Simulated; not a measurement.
Entries from a set of simulations; values are calculated unless marked as measured.

### Al(111) / 5.25 Å vacuum / Al(111): current against voltage

The cell holds 22 atoms: 22 Al. Cell: a = 2.862 Å, b = 2.862 Å, c = 65.992 Å, α = 90.0°, β = 90.0°, γ = 120.0°. It derives from Al. Regions: left lead, 11 atoms (11 Al); right lead, 11 atoms (11 Al). Vacuum lies along c.

| Quantity | Value |
| --- | --- |
| method | plane-wave DFT, PBE, PAW files; density and current solved under bias between two reservoirs (Landauer), atoms on ideal sites (and 1 further level or step) |
| program | unnamed code |
| settings of one run | cutoff 420 eV, 8×8×1 k-mesh, Fermi-Dirac occupations, smearing width 0.1 eV, left face Al(111), right face Al(111), gap 5.25 A, plane to plane |
| cost | 2 runs, 8.8 min in all on 8 threads of Arm Neoverse V1, shared host (the runs of this entry) |
| notes | The program’s warnings: xc potential rough in thin density. On every other k-point the current differs by up to 2.3 % (at 0.3 V), a sign, though no proof, that the mesh serves. |
| conductance at 0 V | 5.4e13 S/m² |
| current density at 0.3 V | 1.53e13 A/m² |
| current density at 0.6 V | 3.14e13 A/m² |
| current density at 1 V | 5.28e13 A/m² |
| current density at 1.5 V | 7.95e13 A/m² |
| current density at 2 V | 1.06e14 A/m² |
| current density at 2.5 V | 1.34e14 A/m² |
| current density at 3 V | 1.63e14 A/m² |
| voltage drop at 3 V | 2.92 V |

The junction passes 1.6e14 A/m² at 3 V and has a conductance of 5.4e13 S/m² at 0 V. With 0.049 G0 per surface cell the junction is in the tunnelling regime.

[Hosts, paths, dates, database ids (printed as entryN), source tags and the programs' standing remarks are cut or masked in the printed files.]
